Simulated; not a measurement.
The system is Re/1 ML Co on Re(0001), hcp site, 2 substrate layers.

The cell holds 4 atoms: 3 Re and 1 Co. Its edges and angles: a = 2.761 Å, b = 2.761 Å, c = 20.414 Å, α = 90.0°, β = 90.0°, γ = 120.0°. pseudomorphic film on a typed substrate lattice, hard-sphere layer spacings, unrelaxed, 14 A of vacuum. Vacuum lies along c.

```xyz
4
Lattice="2.7608 0.0000 0.0000 -1.3804 2.3909 0.0000 0.0000 0.0000 20.4140" Properties=species:S:1:pos:R:3
Re    0.0000    0.0000    7.0000
Re    1.3804    0.7970    9.2291
Co    0.0000    0.0000   11.3215
Re    1.3804    0.7970   13.4140
```

Method: PBE; plane-wave spin-polarised DFT, collinear, PAW, self-consistent single point; PAW set soft_1. Run with cutoff 420 eV, 18×18×1 k-mesh, Fermi-Dirac occupations, smearing width 0.1 eV, initial order ferro +, supercell matrix ([1, 0, 0], [0, 1, 0], [0, 0, 1]), start orbitals atoms, PAW set soft 1, starting moments 0 0 2 0 μB. The run is spin-polarised. Functional: PBE.

Question: Predict the site moment.

The site moments add up to 0.95 μB, as the cell's moment does. Of the site moment by atom, the largest in size is 0.862 μB, on Co3.

Site moment by atom:

```csv
atom,site moment (μB)
Re1,0.098
Re2,0.009
Co3,0.862
Re4,-0.019
```

[Logs and program files are shortened in this print: banners, set-up blocks, solver, clock and traceback lines can be left out without a mark of their own.]

Run time: 15 s on 4 threads of Arm Neoverse V1, shared host (SCF, PBE, spin-polarised, CoRe3, 4 atoms, k-mesh 18×18×1, cutoff 420 eV).

[Logs are printed without paths, hosts, clocks, repeated set-up lines and the standing remarks that a program may print on its own settings, such as how far it seeks lower states.]

[Hosts, paths, dates, database ids (printed as entryN), source tags and the programs' standing remarks are cut or masked in the printed files.]

[Where a cell is said to come from a database of computed structures, the database is the Materials Project.]
